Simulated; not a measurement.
# Dielectric response of LiF (110) films, part 2 of 7

How well do thin rocksalt LiF (110) films screen a perpendicular field?

Plane-wave DFT, PBEsol, built-in PAW (the session's first sound run).

So far. Step 2 (Relaxation, 10 atoms, units 5): The gap is 6.19 eV, with the valence edge 7.15 eV and the conduction edge 0.96 eV under the upper vacuum level.

### 3. Single point on the relaxed film, 10 atoms, units 5

The film was relaxed beforehand; a single point on the relaxed positions gives its levels and potential.

Input file input.yaml:

```yaml
crystal:
  lattice:
    - [2.84964033, 0.0, 0.0]
    - [0.0, 4.03, 0.0]
    - [0.0, 0.0, 23.6992806564]
  atoms:
    - { symbol: Li, position: [0.5, 0.5, 0.3875545402] }
    - { symbol: F, position: [0.5, 0.0, 0.3825148876] }
    - { symbol: Li, position: [0.0, 0.0, 0.4369794938] }
    - { symbol: F, position: [0.0, 0.5, 0.4393291691] }
    - { symbol: Li, position: [0.5, 0.5, 0.4999999997] }
    - { symbol: F, position: [0.5, 0.0, 0.5000000011] }
    - { symbol: Li, position: [0.0, 0.0, 0.5630205061] }
    - { symbol: F, position: [0.0, 0.5, 0.5606708309] }
    - { symbol: Li, position: [0.5, 0.5, 0.6124454591] }
    - { symbol: F, position: [0.5, 0.0, 0.6174851124] }
kpoints:
  mp_grid: { grid: [10, 6, 1] }
hamiltonian:
  xc: pbesol
scf:
  occupations: { method: fixed }
  convergence: { dr2_threshold: 1.0e-09 }
efield:
  axis: 3
  dipole_correction: true
  ramp_position: 0.97
  ramp_width: 0.06
output:
  eigenvalues: true
  write_potential: true
  write_density: true
  volumetric_format: npy
```

The run is started by

```
$ dft run input.yaml --threads 4 --pin off --max-ram 16384MiB --backend cpu --events-out ev --progress --plain --runs-dir out
```

Numbers of over 12 decimals in the logs are rounded to 6 here.

Log:

```text
[...]
Crystal: 10 atoms, lattice volume = 272.164 Å³
Basis set: ecut = 420 eV, 5335 PW (Γ)
Bands: 35, of which v1, the nominal top of the filled ones, is band 25 counted from 1 (24 counted from 0)
Symmetry: 4 space group operations
k-points: 24 of 60
[...]
SCF iter   1: F=—  HF=-5031.616390 eV  |F-HF|=—  |Δ(HF+E_count)|=         —  Δρ=7.68e-3  dr2=9.86e-2  ethr=1.77e-3  p=-0.000 e·Å  D=-1.53e-8 V/Å  ΔV_dip=0.00 eV  dr2_dipole=1.10e-9  V_vac-E_F(+/−)=6.87/6.87 eV  ⟨swp⟩=5.5  Hψ=3375  notcnv=0  defer=175
[...]
SCF iter   9: F=-5031.585472 eV  HF=-5031.585472 eV  |F-HF|=8.36e-10  |Δ(HF+E_count)|=   5.09e-9  Δρ=8.37e-7  dr2=9.38e-10  ethr=2.00e-12  p=-0.000 e·Å  D=-8.73e-8 V/Å  ΔV_dip=0.00 eV  dr2_dipole=1.78e-14  V_vac-E_F(+/−)=7.15/7.15 eV  ⟨swp⟩=15.2  Hψ=5304  notcnv=0
SCF 1 converged in 9 iterations: F = -5031.585472 eV  dr2 = 9.38e-10
[...]
SCF converged after 9 iterations
Free energy (F): -5031.585472 eV
[...]
Internal energy: -5031.585472 eV  (E = F + TS)
E sigma→0 (E₀):  -5031.585472 eV
Fermi energy:    -4.511446 eV
Dipole field:    D = 0.000000 V/Å  (p = 0.000000 e·Å, saw-weighted, corrected)
Work function:   Φ+ = 7.1482 eV   Φ− = 7.1482 eV
[...]
--- Band table (eV; the first three rows and the last of 24) ---
  k-point 0: bands = [... 21 lower, -5.1408, -5.0330, -4.5115, -4.5114, 1.6738, 1.7245, 2.7480, 3.3095, ... 6 higher]
  k-point 1: bands = [... 21 lower, -5.1668, -5.0259, -4.5237, -4.5190, 1.9173, 1.9544, 3.0046, 3.5569, ... 6 higher]
  k-point 2: bands = [... 21 lower, -5.1708, -5.0334, -4.5491, -4.5321, 2.6013, 2.6195, 3.7643, 4.2796, ... 6 higher]
  k-point 23: bands = [... 21 lower, -5.3124, -5.3087, -5.2820, -4.7898, 4.7490, 5.3552, 6.3028, 7.5756, ... 6 higher]
```

It took 7.4 s on 4 threads of Arm Neoverse V1, shared host; peak memory 0.62 GiB; 29 s of CPU time.

This step gave:

```yaml
gap_on_the_k_mesh: 6.185 eV
dipole_along_the_normal: 1.00e-7 e·Å
electron_affinity_upper_face: 0.9630 eV
```

Running mean over 1.425 Å of the planar mean; the ramp of the sawtooth is left out. Table of electron's electrostatic potential energy less the highest filled level by z:

z (Å), electron's electrostatic potential energy less the highest filled level (eV) and a bar from the least value:
```
      3.0       7.15 ##############################
      3.5       7.15 ##############################
      4.0       7.15 ##############################
      4.5       7.15 ##############################
      5.0       7.15 ##############################
      5.5       7.15 ##############################
      6.0       7.15 ##############################
      6.5       7.14 ##############################
      7.0       7.11 ##############################
      7.5       6.97 #############################
      8.0       5.98 ##########################
      8.5       2.92 ##############
      9.0       0.48 #####
      9.5      -0.64 #
     10.0      -0.75 
     10.5      -0.04 ###
     11.0       0.30 ####
     11.5       0.29 ####
     12.0       0.24 ####
     12.5       0.33 ####
     13.0       0.13 ####
     13.5      -0.47 #
     14.0      -0.84 
     14.5      -0.02 ###
     15.0       1.69 ##########
     15.5       4.91 ######################
     16.0       6.80 #############################
     16.5       7.08 ##############################
     17.0       7.13 ##############################
     17.5       7.15 ##############################
     18.0       7.15 ##############################
     18.5       7.15 ##############################
     19.0       7.15 ##############################
     19.5       7.15 ##############################
     20.0       7.15 ##############################
     20.5       7.15 ##############################
```

The gap is 6.19 eV, with the valence edge 7.15 eV and the conduction edge 0.96 eV under the upper vacuum level.

### 4. Atoms held, 10 atoms, units 5, field 0.05 V/Å

A sawtooth potential applies the field, turning back in the middle of the vacuum. With the dipole correction the typed value is the field outside the slab. The induced dipole is small, so the SCF threshold is tight.

input.yaml: that of step 3 with these lines changed.

```diff
@@ -22,3 +22,3 @@
   occupations: { method: fixed }
-  convergence: { dr2_threshold: 1.0e-09 }
+  convergence: { dr2_threshold: 1.0e-10 }
 efield:
@@ -28,4 +28,4 @@
   ramp_width: 0.06
+  amplitude: 0.05
 output:
-  eigenvalues: true
   write_potential: true
```

Log:

```text
[...]
Crystal: 10 atoms, lattice volume = 272.164 Å³
Basis set: ecut = 420 eV, 5335 PW (Γ)
Bands: 35, of which v1, the nominal top of the filled ones, is band 25 counted from 1 (24 counted from 0)
Symmetry: 4 space group operations
k-points: 24 of 60
[...]
SCF iter   1: F=—  HF=-5035.404422 eV  |F-HF|=—  |Δ(HF+E_count)|=         —  Δρ=5.89e-2  dr2=1.07e1  ethr=3.10e-3  p=0.027 e·Å  D=1.77e-2 V/Å  ΔV_dip=-0.42 eV  dr2_dipole=2.16e-4  V_vac-E_F(+/−)=15.21/14.55 eV  ⟨swp⟩=5.6  Hψ=3406  notcnv=0  defer=178
[...]
SCF iter  12: F=-5031.585794 eV  HF=-5031.585794 eV  |F-HF|=2.55e-11  |Δ(HF+E_count)|=  5.46e-11  Δρ=7.33e-8  dr2=5.55e-12  ethr=1.00e-12  p=0.013 e·Å  D=8.58e-3 V/Å  ΔV_dip=-0.20 eV  dr2_dipole=8.43e-15  V_vac-E_F(+/−)=7.51/6.63 eV  ⟨swp⟩=15.9  Hψ=4521  notcnv=0
SCF 1 converged in 12 iterations: F = -5031.585794 eV  dr2 = 5.55e-12
[...]
SCF converged after 12 iterations
[...]
Free energy (F): -5031.585794 eV
[...]
Internal energy: -5031.585794 eV  (E = F + TS)
E sigma→0 (E₀):  -5031.585794 eV
Fermi energy:    -4.445981 eV
Dipole field:    D = 0.008576 V/Å  (p = 0.012899 e·Å, saw-weighted, corrected)
Work function:   not extracted (applied field tilts the vacuum); planar V_es + V_field profile in the machine report
[...]
--- Band table (eV; the first three rows and the last of 24) ---
  k-point 0: bands = [... 21 lower, -5.1408, -5.0243, -4.5771, -4.4460, 1.5556, 1.8376, 2.6348, 3.3942, ... 6 higher]
  k-point 1: bands = [... 21 lower, -5.1669, -5.0150, -4.5871, -4.4557, 1.7940, 2.0730, 2.8900, 3.6423, ... 6 higher]
  k-point 2: bands = [... 21 lower, -5.1866, -5.0130, -4.6069, -4.4744, 2.4734, 2.7434, 3.6446, 4.3674, ... 6 higher]
  k-point 23: bands = [... 21 lower, -5.3610, -5.3142, -5.2325, -4.7836, 4.7413, 5.3618, 6.3015, 7.4951, ... 6 higher]
```

Run time: 8.1 s. Hardware: 4 threads; peak memory 0.61 GiB.

Numbers from this step:

* gap on the k-mesh: 6.002 eV
* dipole along the normal: 0.01290 e·Å

The dipole is 0.0129 e·Å, and the gap on the mesh 6.002 eV.

### 5. Single point, 10 atoms, units 5, field -0.05 V/Å

input.yaml: that of step 4 with these lines changed.

```diff
@@ -28,3 +28,3 @@
   ramp_width: 0.06
-  amplitude: 0.05
+  amplitude: -0.05
 output:
```

Log:

```text
[...]
Crystal: 10 atoms, lattice volume = 272.164 Å³
Basis set: ecut = 420 eV, 5335 PW (Γ)
Bands: 35, of which v1, the nominal top of the filled ones, is band 25 counted from 1 (24 counted from 0)
Symmetry: 4 space group operations
k-points: 24 of 60
[...]
k-point 0: bands = [... 21 lower, -5.1408, -5.0243, -4.5771, -4.4460, 1.5556, 1.8376, 2.6348, 3.3942, ... 6 higher]
  k-point 1: bands = [... 21 lower, -5.1669, -5.0150, -4.5871, -4.4557, 1.7940, 2.0730, 2.8900, 3.6423, ... 6 higher]
  k-point 2: bands = [... 21 lower, -5.1866, -5.0130, -4.6069, -4.4744, 2.4734, 2.7434, 3.6446, 4.3674, ... 6 higher]
  k-point 23: bands = [... 21 lower, -5.3610, -5.3142, -5.2325, -4.7836, 4.7413, 5.3618, 6.3015, 7.4951, ... 6 higher]
[key lines of the parts left out:]
SCF converged after 12 iterations
Free energy (F): -5031.585794 eV
Fermi energy:    -4.445982 eV
Dipole field:    D = -0.008576 V/Å  (p = -0.012899 e·Å, saw-weighted, corrected)
```

Wall time 7.9 s (4 threads); peak memory 0.61 GiB; 31 s of CPU time.

The dipole is -0.0129 e·Å, and the gap on the mesh 6.002 eV.

### 6. Response with the atoms held, 10 atoms, units 5

This step: plane-wave DFT, PBEsol, built-in PAW; response to a field along the normal, atoms held.

The two fields give this film's response with the atoms held: the electronic part.

Numbers from this step:

* equivalent conductor thickness p/(ε₀AE): 4.065 Å
* distance between the outer atoms: 5.569 Å
* thickness: 7.124 Å

Local field over the applied field, running mean. From the potentials at -0.05 and 0.05 V/Å; running mean over 1.425 Å, taken twice. Table of local field over applied field by z:

z (Å), local field over applied field and a bar from the least value:
```
      4.5      1.000 ##############################
      5.0      1.000 ##############################
      5.5      0.998 ##############################
      6.0      0.995 ##############################
      6.5      0.983 #############################
      7.0      0.952 ###########################
      7.5      0.880 ########################
      8.0      0.763 #################
      8.5      0.623 ##########
      9.0      0.509 ###
      9.5      0.452 
     10.0      0.451 
     10.5      0.469 #
     11.0      0.481 ##
     11.5      0.483 ##
     12.0      0.483 ##
     12.5      0.483 ##
     13.0      0.475 ##
     13.5      0.457 #
     14.0      0.447 
     14.5      0.478 ##
     15.0      0.571 #######
     15.5      0.707 ##############
     16.0      0.839 #####################
     16.5      0.929 ##########################
     17.0      0.974 #############################
     17.5      0.992 ##############################
     18.0      0.997 ##############################
     18.5      0.999 ##############################
     19.0      1.000 ##############################
     19.5      1.000 ##############################
```

Electrons, planar mean, per unit field. Induced electron density against z:

```
z (Å)  induced electron density (e/Å³ per V/Å)
 4.15                                   2.2e-7
 4.59                                   8.2e-7
 5.04                                   2.5e-6
 5.33                                   5.4e-6
 5.78                                   1.7e-5
 6.22                                   5.0e-5
 6.67                                   1.4e-4
 7.11                                   3.7e-4
 7.41                                   7.0e-4
 7.85                                  0.00158
 8.29                                  0.00263
 8.74                                  0.00124
 9.18                                   0.0013
 9.63                                  -6.2e-4
 9.92                                  -4.1e-4
10.37                                  -5.4e-4
10.81                                  -1.4e-4
11.26                                   4.4e-4
11.70                                  -3.8e-4
12.00                                   3.9e-4
12.44                                  -4.4e-4
12.89                                   1.4e-4
13.33                                   5.4e-4
13.78                                   4.1e-4
14.07                                   6.2e-4
14.52                                  -0.0013
14.96                                 -0.00124
15.40                                 -0.00263
15.85                                 -0.00158
16.29                                  -7.0e-4
16.59                                  -3.7e-4
17.03                                  -1.4e-4
17.48                                  -5.0e-5
17.92                                  -1.7e-5
18.37                                  -5.4e-6
18.66                                  -2.5e-6
19.11                                  -8.2e-7
19.55                                  -2.2e-7
```

By hand: between -0.05 and 0.05 V/Å the dipole changes by 0.02580 e·Å, a slope of 0.2580 e·Å²/V. A perfect conductor of thickness t has p = ε₀AEt, so t = 180.95 × 0.2580 / 11.484 = 4.06 Å (e/ε₀ = 180.95 V·Å, A in Å²).

The induced dipole is that of a conductor 4.06 Å thick.

### 7. Field on, atoms free, 10 atoms, field 0.05 V/Å

This step: plane-wave DFT, PBEsol, built-in PAW.

Now the atoms may follow the field. A weak field makes forces of meV/Å to tens of meV/Å, so the force tolerance is set well below the usual one.

input.yaml: that of step 5 with these lines changed.

```diff
@@ -28,3 +28,6 @@
   ramp_width: 0.06
-  amplitude: -0.05
+  amplitude: 0.05
+relax:
+  f_tol: 0.0006
+  max_steps: 70
 output:
```

Log:

```text
[...]
Crystal: 10 atoms, lattice volume = 272.164 Å³
Basis set: ecut = 420 eV, 5335 PW (Γ), exchange–correlation on 40×54×320 points (8 copies of the dense FFT grid, shifted against one another)
Bands: 35, of which v1, the nominal top of the filled ones, is band 25 counted from 1 (24 counted from 0)
Symmetry: 4 space group operations
k-points: 24 of 60
[...]
SCF iter   1: F=—  HF=-5035.404451 eV  |F-HF|=—  |Δ(HF+E_count)|=         —  Δρ=5.89e-2  dr2=1.07e1  ethr=3.10e-3  p=0.027 e·Å  D=1.77e-2 V/Å  ΔV_dip=-0.42 eV  dr2_dipole=2.16e-4  V_vac-E_F(+/−)=15.21/14.55 eV  ⟨swp⟩=5.6  Hψ=3406  notcnv=0  defer=178
[...]
SCF iter  12: F=-5031.585791 eV  HF=-5031.585791 eV  |F-HF|=2.55e-11  |Δ(HF+E_count)|=  2.09e-11  Δρ=7.43e-8  dr2=5.72e-12  ethr=1.00e-12  p=0.013 e·Å  D=8.58e-3 V/Å  ΔV_dip=-0.20 eV  dr2_dipole=8.99e-15  V_vac-E_F(+/−)=7.51/6.63 eV  ⟨swp⟩=7.0  Hψ=3715  notcnv=0
SCF 1 converged in 12 iterations: F = -5031.585791 eV  dr2 = 5.72e-12
[...]
relax step   1: F+E_penalty+E_count = -5031.58579141 eV  Δ(F+E_penalty+E_count) = +0.000e0 eV  max|allowed force component| = 2.753e-2 eV/Å  Δτ_max = 0.0000 Å  (12 SCF iters, accepted)
[...]
SCF iter   7: F=-5031.585966 eV  HF=-5031.585966 eV  |F-HF|=3.55e-11  |Δ(HF+E_count)|=  4.89e-10  Δρ=1.40e-7  dr2=1.58e-11  ethr=1.00e-12  p=0.018 e·Å  D=1.19e-2 V/Å  ΔV_dip=-0.28 eV  dr2_dipole=2.14e-14  V_vac-E_F(+/−)=7.49/6.69 eV  ⟨swp⟩=6.5  Hψ=3645  notcnv=0
SCF 2 converged in 7 iterations: F = -5031.585966 eV  dr2 = 1.58e-11
relax step   2: F+E_penalty+E_count = -5031.58596640 eV  Δ(F+E_penalty+E_count) = -1.750e-4 eV  max|allowed force component| = 1.741e-2 eV/Å  Δτ_max = 0.0022 Å  (7 SCF iters, accepted)
SCF iter   1: F=—  HF=-5031.586045 eV  |F-HF|=—  |Δ(HF+E_count)|=         —  Δρ=6.03e-5  dr2=5.65e-5  ethr=3.84e-7  p=0.018 e·Å  D=1.19e-2 V/Å  ΔV_dip=-0.28 eV  dr2_dipole=2.35e-5  V_vac-E_F(+/−)=7.50/6.70 eV  ⟨swp⟩=2.9  Hψ=1670  notcnv=0  defer=192
[...]
SCF iter   7: F=-5031.586027 eV  HF=-5031.586027 eV  |F-HF|=7.28e-12  |Δ(HF+E_count)|=  9.28e-11  Δρ=1.12e-7  dr2=9.61e-12  ethr=1.00e-12  p=0.022 e·Å  D=1.47e-2 V/Å  ΔV_dip=-0.35 eV  dr2_dipole=3.80e-13  V_vac-E_F(+/−)=7.49/6.75 eV  ⟨swp⟩=6.0  Hψ=3572  notcnv=0
SCF 3 converged in 7 iterations: F = -5031.586027 eV  dr2 = 9.61e-12
relax step   3: F+E_penalty+E_count = -5031.58602660 eV  Δ(F+E_penalty+E_count) = -6.020e-5 eV  max|allowed force component| = 2.598e-3 eV/Å  Δτ_max = 0.0010 Å  (7 SCF iters, accepted)
SCF iter   1: F=—  HF=-5031.586015 eV  |F-HF|=—  |Δ(HF+E_count)|=         —  Δρ=1.22e-5  dr2=1.05e-6  ethr=8.38e-8  p=0.022 e·Å  D=1.47e-2 V/Å  ΔV_dip=-0.35 eV  dr2_dipole=1.56e-7  V_vac-E_F(+/−)=7.49/6.75 eV  ⟨swp⟩=2.2  Hψ=1482  notcnv=0  defer=136
[...]
SCF iter   5: F=-5031.586028 eV  HF=-5031.586028 eV  |F-HF|=1.16e-10  |Δ(HF+E_count)|=  2.36e-11  Δρ=1.75e-7  dr2=2.76e-11  ethr=1.00e-12  p=0.022 e·Å  D=1.49e-2 V/Å  ΔV_dip=-0.35 eV  dr2_dipole=1.12e-13  V_vac-E_F(+/−)=7.49/6.76 eV  ⟨swp⟩=4.8  Hψ=4245  notcnv=0
SCF 4 converged in 5 iterations: F = -5031.586028 eV  dr2 = 2.76e-11
relax step   4: F+E_penalty+E_count = -5031.58602826 eV  Δ(F+E_penalty+E_count) = -1.661e-6 eV  max|allowed force component| = 4.564e-4 eV/Å  Δτ_max = 0.0004 Å  (5 SCF iters, accepted)
NSCF: frozen V_eff on 24 k-points
[...]
SCF converged after 5 iterations
[...]
Free energy (F): -5031.586028 eV
[...]
Internal energy: -5031.586028 eV  (E = F + TS)
E sigma→0 (E₀):  -5031.586028 eV
Fermi energy:    -4.500940 eV
Dipole field:    D = 0.014865 V/Å  (p = 0.022358 e·Å, saw-weighted, corrected)
Work function:   not extracted (applied field tilts the vacuum); planar V_es + V_field profile in the machine report
[...]
--- Forces (eV/Å), atoms counted from 1 ---
  atom   1  Li     0.00000000     0.00000000    -0.00026968
  atom   2  F      0.00000000     0.00000000    -0.00006174
  atom   3  Li     0.00000000     0.00000000     0.00045620
  atom   4  F      0.00000000     0.00000000     0.00006239
  atom   5  Li     0.00000000     0.00000000    -0.00031235
  atom   6  F      0.00000000     0.00000000    -0.00002127
  atom   7  Li     0.00000000     0.00000000     0.00035975
  atom   8  F      0.00000000     0.00000000    -0.00003224
  atom   9  Li     0.00000000     0.00000000    -0.00017293
  atom  10  F      0.00000000     0.00000000    -0.00001017
  max |Σ_I F_I| component: 2.05e-6 eV/Å
--- Band table (eV; the first three rows and the last of 24) ---
  k-point 0: bands = [... 21 lower, -5.1436, -5.0335, -4.5213, -4.5009, 1.6241, 1.7719, 2.6935, 3.3783, ... 6 higher]
  k-point 1: bands = [... 21 lower, -5.1696, -5.0262, -4.5313, -4.5106, 1.8639, 2.0060, 2.9492, 3.6261, ... 6 higher]
  k-point 2: bands = [... 21 lower, -5.1721, -5.0330, -4.5532, -4.5272, 2.5454, 2.6751, 3.7053, 4.3500, ... 6 higher]
  k-point 23: bands = [... 21 lower, -5.3179, -5.3088, -5.2764, -4.7904, 4.7489, 5.3575, 6.3005, 7.5657, ... 6 higher]
--- Relaxed structure (4 steps of the walk, 4 accepted, 0 SCFs on fresh bases) ---
  F+E_penalty+E_count = -5031.58602826 eV   max|allowed force component| = 4.564e-4 eV/Å
  atoms:
    - { symbol: Li, position: [0.5, 0.500000, 0.387667] }
    - { symbol: F, position: [0.5, 0.0, 0.382383] }
    - { symbol: Li, position: [0.0, 0.0, 0.437008] }
    - { symbol: F, position: [0.0, 0.500000, 0.439299] }
    - { symbol: Li, position: [0.5, 0.500000, 0.500112] }
    - { symbol: F, position: [0.5, 0.0, 0.499887] }
    - { symbol: Li, position: [0.0, 0.0, 0.563043] }
    - { symbol: F, position: [0.0, 0.500000, 0.560661] }
    - { symbol: Li, position: [0.5, 0.500000, 0.612564] }
    - { symbol: F, position: [0.5, 0.0, 0.617377] }
```

The job ended after 17 s (4 threads; peak memory 0.57 GiB; 66 s of CPU time).

Hardly anything moved in the relaxation; the energy changed by under 0.2 meV an atom.

This step gave:

```yaml
gap_on_the_k_mesh: 6.125 eV
dipole_along_the_normal: 0.02236 e·Å
```

The relaxation took 4 steps and lowered the energy by 2.4e-4 eV; the largest force on the free atoms ends at 4.6e-4 eV/Å.

The dipole is 0.0224 e·Å, and the gap on the mesh 6.125 eV.

### 8. Field on, atoms free, 10 atoms, field -0.05 V/Å

The opposite sign, again from the field-free geometry; the difference of the two cancels what relaxes without a field.

input.yaml: that of step 7 with these lines changed.

```diff
@@ -28,3 +28,3 @@
   ramp_width: 0.06
-  amplitude: 0.05
+  amplitude: -0.05
 relax:
```

Log:

```text
[...]
Crystal: 10 atoms, lattice volume = 272.164 Å³
Basis set: ecut = 420 eV, 5335 PW (Γ), exchange–correlation on 40×54×320 points (8 copies of the dense FFT grid, shifted against one another)
Bands: 35, of which v1, the nominal top of the filled ones, is band 25 counted from 1 (24 counted from 0)
Symmetry: 4 space group operations
k-points: 24 of 60
[...]
- { symbol: F, position: [0.5, 0.0, 0.382623] }
    - { symbol: Li, position: [0.0, 0.0, 0.436957] }
    - { symbol: F, position: [0.0, 0.500000, 0.439339] }
    - { symbol: Li, position: [0.5, 0.500000, 0.499888] }
    - { symbol: F, position: [0.5, 0.0, 0.500113] }
    - { symbol: Li, position: [0.0, 0.0, 0.562992] }
    - { symbol: F, position: [0.0, 0.500000, 0.560701] }
    - { symbol: Li, position: [0.5, 0.500000, 0.612333] }
    - { symbol: F, position: [0.5, 0.0, 0.617617] }
[key lines of the parts left out:]
SCF converged after 5 iterations
Free energy (F): -5031.586028 eV
Fermi energy:    -4.500940 eV
Dipole field:    D = -0.014865 V/Å  (p = -0.022358 e·Å, saw-weighted, corrected)
```

Wall time 17 s (4 threads); peak memory 0.57 GiB; 68 s of CPU time.

Hardly anything moved in the relaxation; the energy changed by under 0.2 meV an atom.

The relaxation took 4 steps and lowered the energy by 2.4e-4 eV; the largest force on the free atoms ends at 4.6e-4 eV/Å.

The dipole is -0.0224 e·Å, and the gap on the mesh 6.125 eV.

(Continued in part 3 of 7.)

[Logs are printed without paths, hosts, clocks, repeated set-up lines and the standing remarks that a program may print on its own settings, such as how far it seeks lower states.]

[Hosts, paths, dates, database ids (printed as entryN), source tags and the programs' standing remarks are cut or masked in the printed files.]

[Maps of the electrostatic potential energy from the program leave out the sawtooth potential of an applied field or a dipole correction, so their vacuum need not be flat; planar profiles and work functions include it.]
